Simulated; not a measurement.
Computed results, one entry a study.

## MoPbS2N, from a guessed structure to a relaxed one

Symmetry: P4/mmm, No. 123, tetragonal system. Conventional cell: a = 4.916 Å, b = 4.916 Å, c = 3.820 Å, α = 90.00°, β = 90.00°, γ = 90.00°. Nearest to Pb lie 8 S at 3.11 Å. Mo has 2 N at 1.91 Å and 4 S at 2.46 Å nearest. S has 2 Mo at 2.46 Å and 4 Pb at 3.11 Å nearest. N has 2 Mo at 1.91 Å nearest. Farther neighbours and most contacts between anions are not listed.

```
Pb Mo S N
1.0
     4.91575    0.00000    0.00000
     0.00000    4.91575    0.00000
     0.00000    0.00000    3.81951
Pb Mo S N
1 1 2 1
Direct
  0.00000 0.00000 0.00000
  0.50000 0.50000 0.50000
  0.50000 0.00000 0.50000
  0.00000 0.50000 0.50000
  0.50000 0.50000 0.00000
```

```yaml
method: DFT, r2SCAN, plane-wave PAW, files of the set soft_1, scalar-relativistic, no spin, cell and ions relaxed at zero pressure; PAW set soft_1
program: unnamed code
settings: cutoff 500 eV, 6×6×6 k-mesh, Fermi-Dirac occupations, smearing width 0.05 eV, PAW set soft 1
cost: 1 run, 32 s in all on 4 threads of Arm Neoverse V1, shared host (the runs of this entry)
notes: This run has no spin polarisation although its electron count is odd. Spin-orbit coupling is left out, which can matter for elements this heavy. The runs have no spin, and magnetism wasn’t tested.
space_group_relaxed: P4/mmm
conventional_cell: a = 4.916, b = 4.916, c = 3.820 Å; α = 90.0°, β = 90.0°, γ = 90.0°
volume_per_atom: 18.46 Å³ (guess 19.48)
```

MoPbS2N relaxes to P4/mmm with a = 4.916, b = 4.916 and c = 3.820 Å. The guessed volume was 6 % too large.

[Logs are printed without paths, hosts, clocks, repeated set-up lines and the standing remarks that a program may print on its own settings, such as how far it seeks lower states.]

[Hosts, paths, dates, database ids (printed as entryN), source tags and the programs' standing remarks are cut or masked in the printed files.]
